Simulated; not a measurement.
Tl2Se (model cell, started as antifluorite): phonons and vibrational spectra. The structure is cubic, space group Fm-3m (No. 225). Conventional cell: a = 7.574 Å, b = 7.574 Å, c = 7.574 Å, α = 90.00°, β = 90.00°, γ = 90.00°. Nearest to Se lie 8 Tl at 3.28 Å. Tl has 4 Se at 3.28 Å nearest. Farther neighbours and most contacts between anions are not listed. The calculation used DFT PBE, scalar-relativistic, plane waves, PAW, with cutoff 420 eV, 8×8×8 k-mesh, 2×2×2 q-mesh, Gaussian occupations, smearing width 0.02 eV in one of its runs. The space group (within 0.01 Å) is Fm-3m and the volume per atom is 36.2 Å³. The gap on the k-mesh is 0.149 eV and the highest optical mode at the zone centre (no LO-TO term) is 76.0 cm⁻¹. The lowest optical zone-centre mode is 52.8 cm⁻¹ and the lowest mode on the q mesh (acoustic modes at Γ apart) is -36.3 cm⁻¹. The highest frequency on the path or at a solved wavevector is 103 cm⁻¹. For “imaginary modes on the 2×2×2 q mesh” the answer is yes. It took 2 runs, 1.7 min in all on 4 threads of Arm Neoverse V2, shared host (the runs of this entry). Modes are clearly imaginary (beyond 10i cm⁻¹) at 1 of the 3 irreducible wavevectors, most at q = (0, -0.5, -0.5) (36.3i cm⁻¹), so this structure is not a minimum of the energy. Without the field, the optical modes at Γ span 53 to 76 cm⁻¹. The structure was built from a prototype and need not be the compound's stable phase. The program's warnings: phonon interpolation lacks dipole term, phonon interpolation lacks quadrupole term and vibrations at or below zero. Where the field response was not run the interpolation lacks the dipole term, so the LO-TO splitting is missing from branches, density of states and sums. Spin-orbit coupling is left out, which can matter for the heavy elements here. The starting cell was built on a prototype and not taken from a measurement, so the phase need not exist. These are harmonic frequencies at zero temperature: anharmonic shifts, linewidths and thermal expansion are left out.

```
Se Tl
1.0
     0.00000    3.78709    3.78709
     3.78709    0.00000    3.78709
     3.78709    3.78709    0.00000
Se Tl
1 2
Direct
  0.00000 0.00000 0.00000
  0.25000 0.25000 0.25000
  0.75000 0.75000 0.75000
```

[Logs are printed without paths, hosts, clocks, repeated set-up lines and the standing remarks that a program may print on its own settings, such as how far it seeks lower states.]

[Hosts, paths, dates, database ids (printed as entryN), source tags and the programs' standing remarks are cut or masked in the printed files.]
